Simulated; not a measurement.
# Simulated STM of Ag(110) with every third atom of each close-packed row removed, part 2 of 4

What would an STM show on Ag(110) with every third atom of each close-packed row removed at several biases?

Plane-wave DFT, PBEsol, built-in PAW (the session's first sound run).

So far, work function, upper face (eV): step 2 (relaxation) 4.31.

**3. Images and spectra**

This step: plane-wave DFT, PBEsol, built-in PAW; Tersoff-Hamann images.

In the Tersoff-Hamann model the current follows the density of the states between the Fermi level and the bias, at the tip's place. That density is a faint tail, so the mesh is dense, empty bands are added and converged tightly, and narrow windows give the spectrum.

input.yaml

```yaml
crystal:
  lattice:
    - [4.09, 0.0, 0.0]
    - [0.0, 8.6762002052, 0.0]
    - [0.0, 0.0, 22.7841334701]
  atoms:
    - { symbol: Ag, position: [0.0, 1.7e-09, 0.3730666348] }
    - { symbol: Ag, position: [0.0, 0.3333333317, 0.3730666348] }
    - { symbol: Ag, position: [0.0, 0.6666666667, 0.3730666348] }
    - { symbol: Ag, position: [0.5, 0.1666666667, 0.4365333174] }
    - { symbol: Ag, position: [0.5, 0.5000000017, 0.4365333174] }
    - { symbol: Ag, position: [0.5, 0.8333333317, 0.4365333174] }
    - { symbol: Ag, position: [0.0, -0.0008924542, 0.496802965] }
    - { symbol: Ag, position: [0.0, 0.3342257875, 0.496802965] }
    - { symbol: Ag, position: [0.0, 0.6666666667, 0.5016847946] }
    - { symbol: Ag, position: [0.5, 0.1666666667, 0.5621700303] }
    - { symbol: Ag, position: [0.5, 0.5006320075, 0.5609957159] }
    - { symbol: Ag, position: [0.5, 0.8327013258, 0.5609957159] }
    - { symbol: Ag, position: [0.0, 0.0025820498, 0.6168599755] }
    - { symbol: Ag, position: [0.0, 0.3307512835, 0.6168599755] }
kpoints:
  mp_grid: { grid: [14, 8, 1] }
hamiltonian:
  xc: pbesol
scf:
  occupations: { method: fermi_dirac, width: 0.05 }
  convergence: { dr2_threshold: 1.0e-09 }
  n_extra_bands: 28
efield:
  axis: 3
  dipole_correction: true
  ramp_position: 0.97
  ramp_width: 0.06
output:
  band_densities:
    - { e_range: [-0.3, 0] }
    - { e_range: [-1.0, 0] }
    - { e_range: [-2.0, 0] }
    - { e_range: [0, 0.3] }
    - { e_range: [0, 1.0] }
    - { e_range: [0, 2.0] }
    - { e_range: [-2.0, -1.8] }
    - { e_range: [-1.8, -1.6] }
    - { e_range: [-1.6, -1.4] }
    - { e_range: [-1.4, -1.2] }
    - { e_range: [-1.2, -1.0] }
    - { e_range: [-1.0, -0.8] }
    - { e_range: [-0.8, -0.6] }
    - { e_range: [-0.6, -0.4] }
    - { e_range: [-0.4, -0.2] }
    - { e_range: [-0.2, 0.0] }
    - { e_range: [0.0, 0.2] }
    - { e_range: [0.2, 0.4] }
    - { e_range: [0.4, 0.6] }
    - { e_range: [0.6, 0.8] }
    - { e_range: [0.8, 1.0] }
    - { e_range: [1.0, 1.2] }
    - { e_range: [1.2, 1.4] }
    - { e_range: [1.4, 1.6] }
    - { e_range: [1.6, 1.8] }
    - { e_range: [1.8, 2.0] }
  band_residual_tolerance: 0.0001
  dos: { projected: true, e_range: [-5, 4] }
  write_potential: true
  write_density: true
  volumetric_format: npy
```

Run with:

```bash
> dft run input.yaml --threads 4 --pin off --max-ram 12288MiB --backend cpu --events-out ev --progress --plain --runs-dir out
```

Numbers of over 12 decimals in the logs are rounded to 6 here.

Log:

```text
[...]
Crystal: 14 atoms, lattice volume = 808.510 Å³
Basis set: ecut = 420 eV, 15725 PW (Γ)
Bands: 161, of which v1, the nominal top of the filled ones, is band 133 counted from 1 (132 counted from 0)
Symmetry: 4 space group operations
[...]
k-points: 40 of 112
[...]
SCF iter   1: F=—  HF=-105305.883410 eV  |F-HF|=—  |Δ(HF+E_count)|=         —  Δρ=4.64e-3  dr2=1.65e-1  ethr=1.77e-3  p=0.001 e·Å  D=2.92e-4 V/Å  ΔV_dip=-0.01 eV  dr2_dipole=1.74e-5  V_vac-E_F(+/−)=4.24/4.25 eV  ⟨swp⟩=6.7  Hψ=26135  notcnv=0  defer=394
[...]
SCF iter  10: F=-105305.851381 eV  HF=-105305.851381 eV  |F-HF|=3.49e-10  |Δ(HF+E_count)|=   1.14e-9  Δρ=1.14e-7  dr2=1.12e-10  ethr=1.00e-12  p=0.007 e·Å  D=1.64e-3 V/Å  ΔV_dip=-0.04 eV  dr2_dipole=9.39e-13  V_vac-E_F(+/−)=4.27/4.30 eV  ⟨swp⟩=22.3  Hψ=30536  notcnv=0
SCF 1 converged in 10 iterations: F = -105305.851381 eV  dr2 = 1.12e-10
[...]
SCF converged after 10 iterations
Free energy (F): -105305.851381 eV
[...]
Internal energy: -105305.814528 eV  (E = F + TS)
E sigma→0 (E₀):  -105305.832954 eV
Entropy (-TS):   -0.036853 eV (-2.632 meV/atom)
Fermi energy:    2.065442 eV
Dipole field:    D = 0.001638 V/Å  (p = 0.007320 e·Å, saw-weighted, corrected)
Work function:   Φ+ = 4.2655 eV   Φ− = 4.3028 eV
[...]
--- Band table (eV; the first three rows and the last of 40) ---
  k-point 0: bands = [... 129 lower, -0.5524, 0.1105, 0.2470, 1.0396, 2.6177, 2.6925, 3.3973, 4.7205, ... 24 higher]
  k-point 1: bands = [... 129 lower, -0.2647, -0.2007, 0.6356, 1.1482, 2.2832, 3.0143, 3.4904, 4.6318, ... 24 higher]
  k-point 2: bands = [... 129 lower, -0.4903, 0.3578, 0.9142, 1.5508, 2.0111, 3.2490, 3.6832, 3.8298, ... 24 higher]
  k-point 39: bands = [... 129 lower, 0.0395, 1.0390, 1.5736, 1.6467, 2.0381, 2.6956, 2.7340, 3.4860, ... 24 higher]
--- Band densities, each state counted as filled ---
  window                                       electrons  max residual (eV)  cut levels
  e_range: [-0.3, 0]                            1.089286             3.4e-6           0
  e_range: [-1, 0]                              4.053571             3.4e-6           0
  e_range: [-2, 0]                              7.089286             3.4e-6           0
  e_range: [0, 0.3]                             1.285714             1.9e-5           0
  e_range: [0, 1]                               4.357143             4.5e-5           0
  e_range: [0, 2]                               9.750000             4.8e-5           0
  e_range: [-2, -1.8]                           0.446429             7.9e-7           0
  e_range: [-1.8, -1.6]                         0.678571             7.9e-7           0
  e_range: [-1.6, -1.4]                         0.678571             8.3e-7           0
  e_range: [-1.4, -1.2]                         0.571429             7.7e-7           0
  e_range: [-1.2, -1]                           0.660714             9.3e-7           0
  e_range: [-1, -0.8]                           0.857143             9.0e-7           0
  e_range: [-0.8, -0.6]                         0.750000             8.5e-7           0
  e_range: [-0.6, -0.4]                         0.892857             9.5e-7           0
  e_range: [-0.4, -0.2]                         0.928571             2.3e-6           0
  e_range: [-0.2, 0]                            0.625000             3.4e-6           0
  e_range: [0, 0.2]                             0.857143             1.5e-5           0
  e_range: [0.2, 0.4]                           0.607143             1.9e-5           0
  e_range: [0.4, 0.6]                           1.107143             2.8e-5           0
  e_range: [0.6, 0.8]                           0.982143             3.9e-5           0
  e_range: [0.8, 1]                             0.803571             4.5e-5           0
  e_range: [1, 1.2]                             0.964286             4.8e-5           0
  e_range: [1.2, 1.4]                           0.803571             3.2e-5           0
  e_range: [1.4, 1.6]                           1.178571             1.3e-5           0
  e_range: [1.6, 1.8]                           1.303571             1.1e-5           0
  e_range: [1.8, 2]                             1.142857             1.4e-5           0
```

The job ended after 2 min (4 threads of AMD EPYC 9R14 (Zen 4), shared host; peak memory 6.2 GiB).

The column dr2 measures how far the density is from self-consistency, as an energy; F and HF (Harris–Foulkes) agree once it is small.

Numbers from this step:

```
energy at zero smearing        : -105305.8330 eV
work function, upper face      : 4.265 eV
work function, lower face      : 4.303 eV
dipole along the normal        : 0.007320 e·Å
decay constant at -0.3 V       : 1.168 Å⁻¹
decay constant at -1 V         : 1.164 Å⁻¹
decay constant at -2 V         : 1.177 Å⁻¹
decay constant at +0.3 V       : 1.144 Å⁻¹
decay constant at +1 V         : 1.098 Å⁻¹
decay constant at +2 V         : 0.9022 Å⁻¹
step between the vacuum levels : -0.03733 eV
```

Tip height over the top atom over a1 and a2. Constant current at the density 1.587e-04 e/Å^3, sample bias +0.3 V.

Ten even steps from '0' (1.87 Å) to '9' (2.76 Å), each cell a mean:
```
999999888877777777777888899999
888888887777666666677778888888
777777766666555555566666777777
555555554444444444444445555555
333333333333333333333333333333
111111111111111111111111111111
000000000000000000000000000000
000000000000000000000000000000
111111111111111111111111111111
333333333333333333333333333333
555555555444444444444455555555
777777776666655555666667777777
888888887777766666777778888888
999999988887777777778888999999
999999998888777777788889999999
999999988887777777778888999999
999999888877777777777888899999
999988888777776667777788888999
999988888777776667777788888999
999999888877777777777888899999
999999988887777777778888999999
999999998888777777788889999999
```
Columns: a1 from 0 to 0.967; rows upwards: a2 from 0 to 0.967.

Tip height over the top atom over a1 and a2. Constant current at the density 5.640e-06 e/Å^3, sample bias +0.3 V.

Values in Å, 12 rows by 16 columns, each cell a mean:
```
4.11 4.11 4.10 4.09 4.07 4.06 4.05 4.04 4.04 4.04 4.05 4.07 4.08 4.09 4.11 4.11
3.98 3.98 3.97 3.96 3.95 3.94 3.93 3.92 3.92 3.92 3.93 3.94 3.96 3.97 3.98 3.98
3.77 3.77 3.76 3.76 3.75 3.74 3.74 3.74 3.73 3.74 3.74 3.75 3.75 3.76 3.77 3.77
3.61 3.61 3.61 3.60 3.60 3.60 3.60 3.60 3.60 3.60 3.60 3.60 3.60 3.60 3.61 3.61
3.66 3.66 3.66 3.65 3.65 3.65 3.64 3.64 3.64 3.64 3.64 3.65 3.65 3.65 3.66 3.66
3.86 3.86 3.85 3.84 3.83 3.82 3.81 3.81 3.81 3.81 3.82 3.83 3.84 3.85 3.85 3.86
4.05 4.04 4.04 4.03 4.01 4.00 3.99 3.98 3.98 3.98 3.99 4.00 4.02 4.03 4.04 4.05
4.14 4.14 4.13 4.12 4.10 4.09 4.08 4.07 4.06 4.07 4.08 4.09 4.11 4.12 4.14 4.14
4.17 4.17 4.16 4.14 4.13 4.11 4.10 4.09 4.09 4.09 4.11 4.12 4.14 4.15 4.16 4.17
4.16 4.16 4.15 4.14 4.12 4.11 4.09 4.09 4.08 4.09 4.10 4.11 4.13 4.14 4.16 4.16
4.17 4.16 4.15 4.14 4.13 4.11 4.10 4.09 4.09 4.09 4.10 4.12 4.13 4.15 4.16 4.17
4.17 4.16 4.15 4.14 4.13 4.11 4.10 4.09 4.09 4.09 4.10 4.12 4.13 4.15 4.16 4.17
```
Columns: a1 from 0 to 0.967; rows upwards: a2 from 0 to 0.967.

Tip height over the top atom over a1 and a2. Constant current at the density 1.175e-04 e/Å^3, sample bias -0.3 V.

Values in Å, 12 rows by 16 columns, each cell a mean:
```
2.71 2.70 2.68 2.65 2.61 2.57 2.53 2.51 2.51 2.52 2.55 2.59 2.63 2.66 2.69 2.71
2.52 2.51 2.49 2.47 2.44 2.41 2.38 2.36 2.36 2.37 2.39 2.42 2.45 2.48 2.50 2.51
2.14 2.14 2.13 2.12 2.11 2.11 2.10 2.10 2.10 2.10 2.10 2.11 2.12 2.13 2.13 2.14
1.79 1.80 1.81 1.83 1.85 1.87 1.89 1.89 1.90 1.89 1.88 1.86 1.84 1.82 1.81 1.80
1.91 1.91 1.92 1.93 1.94 1.95 1.95 1.96 1.96 1.96 1.95 1.94 1.93 1.92 1.91 1.91
2.30 2.30 2.28 2.27 2.25 2.23 2.22 2.21 2.21 2.21 2.22 2.24 2.26 2.28 2.29 2.30
2.62 2.61 2.59 2.56 2.52 2.49 2.46 2.44 2.43 2.45 2.47 2.51 2.54 2.57 2.60 2.61
2.75 2.74 2.72 2.68 2.64 2.60 2.56 2.54 2.53 2.55 2.58 2.62 2.66 2.70 2.73 2.75
2.75 2.74 2.72 2.68 2.64 2.59 2.55 2.53 2.52 2.54 2.57 2.61 2.66 2.70 2.73 2.75
2.70 2.69 2.67 2.63 2.59 2.54 2.50 2.48 2.47 2.49 2.52 2.56 2.61 2.65 2.68 2.70
2.72 2.71 2.69 2.65 2.61 2.56 2.52 2.49 2.49 2.50 2.54 2.58 2.63 2.67 2.70 2.72
2.76 2.75 2.73 2.70 2.65 2.61 2.57 2.54 2.54 2.55 2.59 2.63 2.67 2.71 2.74 2.76
```
Columns: a1 from 0 to 0.967; rows upwards: a2 from 0 to 0.967.

Tip height over the top atom over a1 and a2. Constant current at the density 2.134e-05 e/Å^3, sample bias -2 V.

Ten even steps from '_' (3.46 Å) to '@' (4.23 Å), each cell a mean:
```
%%%%%%%%%%%%%%%%%%##########################%%%%%%%%%%%%%%%%
####################**********************##################
******************++++++++++++++++++++++++++****************
++++++++==================----------==================++++++
----------------::::::::::::::::::::::::::::::--------------
..........................__________........................
____________________________________________________________
____________________________________________________________
::..........................................................
------------------::::::::::::::::::::::::::----------------
++++++++++==================------==================++++++++
********************++++++++++++++++++++++******************
%%##################**********************##################
%%%%%%%%%%%%%%%%%%##########################%%%%%%%%%%%%%%%%
@@@@@@@@@@@@%%%%%%%%%%%%%%##########%%%%%%%%%%%%%%@@@@@@@@@@
@@@@@@@@@@@@@@@@%%%%%%%%%%%%%%%%%%%%%%%%%%%%%%@@@@@@@@@@@@@@
@@@@@@@@@@@@@@@@@@%%%%%%%%%%%%%%%%%%%%%%%%%%@@@@@@@@@@@@@@@@
@@@@@@@@@@@@@@@@@@@@%%%%%%%%%%%%%%%%%%%%%%@@@@@@@@@@@@@@@@@@
@@@@@@@@@@@@@@@@@@@@%%%%%%%%%%%%%%%%%%%%%%@@@@@@@@@@@@@@@@@@
@@@@@@@@@@@@@@@@@@%%%%%%%%%%%%%%%%%%%%%%%%%%@@@@@@@@@@@@@@@@
@@@@@@@@@@@@@@@@%%%%%%%%%%%%%%%%%%%%%%%%%%%%%%@@@@@@@@@@@@@@
@@@@@@@@@@@@%%%%%%%%%%%%%%##########%%%%%%%%%%%%%%@@@@@@@@@@
```
Columns: a1 from 0 to 0.967; rows upwards: a2 from 0 to 0.967.

Density over a1 and a2. Constant height 4 Å over the top atom, sample bias +1 V.

Ten even steps from '_' (0.62 × 1e-5 e/Å³) to '@' (3.22 × 1e-5 e/Å³), each cell a mean:
```
##############********++++++++++++++++++********############
**********++++++++++++==================++++++++++++********
================------------------------------==============
::::::::::::::::::::::::::::::::::::::::::::::::::::::::::::
............................................................
____________________________________________________________
____________________________________________________________
____________________________________________________________
____________________________________________________________
............................................................
::::::::::::::::::::::::::::::::::::::::::::::::::::::::::::
====================----------------------==================
**********++++++++++++==================++++++++++++********
##############**********++++++++++++++**********############
@@@@%%%%%%%%%%########******************########%%%%%%%%%%@@
@@@@@@@@@@%%%%%%%%########**********########%%%%%%%%@@@@@@@@
@@@@@@@@@@@@%%%%%%##########******##########%%%%%%@@@@@@@@@@
@@@@@@@@@@@@%%%%%%##########******##########%%%%%%@@@@@@@@@@
@@@@@@@@@@@@%%%%%%##########******##########%%%%%%@@@@@@@@@@
@@@@@@@@@@@@%%%%%%##########******##########%%%%%%@@@@@@@@@@
@@@@@@@@@@%%%%%%%%########**********########%%%%%%%%@@@@@@@@
@@%%%%%%%%%%%%########******************########%%%%%%%%%%%%
```
Columns: a1 from 0 to 0.967; rows upwards: a2 from 0 to 0.967.

The local density of states 4 A over the top atom by energy, zero at the Fermi level; values in e/(Å³ eV):

```tsv
energy (eV)	mean over the cell	over Ag (atom 13)
-1.90	1.3e-6	2.1e-6
-1.70	1.6e-6	2.9e-6
-1.50	2.6e-6	4.6e-6
-1.30	6.6e-6	1.1e-5
-1.10	1.2e-5	1.9e-5
-0.90	2.5e-5	3.9e-5
-0.70	1.5e-5	2.5e-5
-0.50	1.8e-5	2.8e-5
-0.30	1.4e-5	2.2e-5
-0.10	1.0e-5	1.5e-5
0.10	1.5e-5	2.2e-5
0.30	1.6e-5	2.3e-5
0.50	1.8e-5	2.5e-5
0.70	2.0e-5	3.2e-5
0.90	2.6e-5	4.4e-5
1.10	7.9e-5	1.3e-4
1.30	1.3e-4	1.9e-4
1.50	2.5e-4	3.7e-4
1.70	1.6e-4	2.5e-4
1.90	1.0e-4	1.7e-4
```

States from 0 to 0.3 eV. Planar mean of the window's density against height over the top atom:

```tsv
height over the top atom (Å)	planar mean of the window's density (e/Å³)
1.50	0.00117
1.75	7.4e-4
2.00	4.5e-4
2.25	2.7e-4
2.50	1.6e-4
2.75	9.3e-5
3.00	5.4e-5
3.25	3.1e-5
3.50	1.8e-5
3.75	1.0e-5
4.00	5.6e-6
4.25	3.2e-6
4.50	1.8e-6
4.75	9.9e-7
5.00	5.5e-7
5.25	3.1e-7
5.50	1.7e-7
5.75	9.5e-8
6.00	5.3e-8
6.25	2.9e-8
6.50	1.6e-8
6.75	9.2e-9
7.00	5.2e-9
```

Projected DOS per atom over height of the atomic layer and energy from the Fermi level. Layers: Ag3 Ag3 Ag3 Ag3 Ag2 from below.

Values in states/eV, 22 rows by 5 columns, each cell a mean:
```
0.06 0.07 0.08 0.08 0.18
0.06 0.05 0.05 0.08 0.10
0.12 0.11 0.10 0.11 0.18
0.15 0.13 0.11 0.17 0.23
0.17 0.13 0.12 0.13 0.22
0.25 0.22 0.18 0.22 0.25
0.24 0.21 0.17 0.20 0.27
0.24 0.21 0.22 0.21 0.23
0.26 0.17 0.19 0.20 0.23
0.25 0.20 0.23 0.23 0.20
0.27 0.21 0.23 0.20 0.30
0.32 0.22 0.25 0.21 0.37
0.28 0.18 0.23 0.17 0.32
0.22 0.21 0.19 0.21 0.23
0.20 0.18 0.14 0.20 0.20
0.27 0.27 0.21 0.32 0.27
2.09 2.05 2.29 2.11 2.23
4.67 3.90 2.72 4.00 4.67
4.40 2.47 2.99 2.99 4.26
4.31 1.88 2.67 2.22 3.54
3.77 3.37 2.91 3.53 3.24
2.79 3.58 2.35 3.16 3.30
```
Columns: height of the atomic layer (Å) from 8.5 to 14.1 (not evenly spaced); rows upwards: energy from the Fermi level (eV) from -4.97 to 3.92.

Band density in the cb plane at fractional x = 0.000, with atoms of Ag within 0.2 Å of it.

Ten steps, logarithmic in the rise over the least value, from '0' (0.00 × 1e-2 Å⁻³) to '9' (3.04 × 1e-2 Å⁻³), each cell a mean:
```
00000000123566797544568975444686665321000000
00000000123455665444556754445565654321000000
00000000123455555444455554445555543210000000
00000000123455555444455554444555433210000000
00000000123455555444455555444444332100000000
00000000123456565444456665544333221100000000
00000000123566686444457976543332211000000000
00000000123566797544468986543322211000000000
00000000123565686444457875543332211000000000
00000000123456555444455655444333221100000000
00000000123455555444455555444444332100000000
00000000123455555444455554444555443210000000
00000000123455555444455554445556554210000000
00000000123455675444557764444565654321000000
00000000123566798544569985445787665321000000
00000000123566798544579975445798565321000000
00000000123455676444567755444576554321000000
00000000123455555444555554434445554321000000
00000000123455555444455554433445543211000000
00000000123455555444455554433445543211000000
00000000123455565444556654434455554321000000
00000000123465686444567865444676554321000000
00000000123566898544679986445798665321000000
```
Columns run along c (16.0 Å, from fractional 0.13 to 0.84 of the cell), rows up along b (8.7 Å). Atoms in or near the plane, at fractional coordinates: Ag at (0.37, 0.00), Ag at (0.37, 0.33), Ag at (0.37, 0.67), Ag at (0.50, 0.00), Ag at (0.50, 0.33), Ag at (0.50, 0.67), Ag at (0.62, 0.00), Ag at (0.62, 0.33).

(Part 2 of 4 ends here.)

[Logs are printed without paths, hosts, clocks, repeated set-up lines and the standing remarks that a program may print on its own settings, such as how far it seeks lower states.]

[Hosts, paths, dates, database ids (printed as entryN), source tags and the programs' standing remarks are cut or masked in the printed files.]
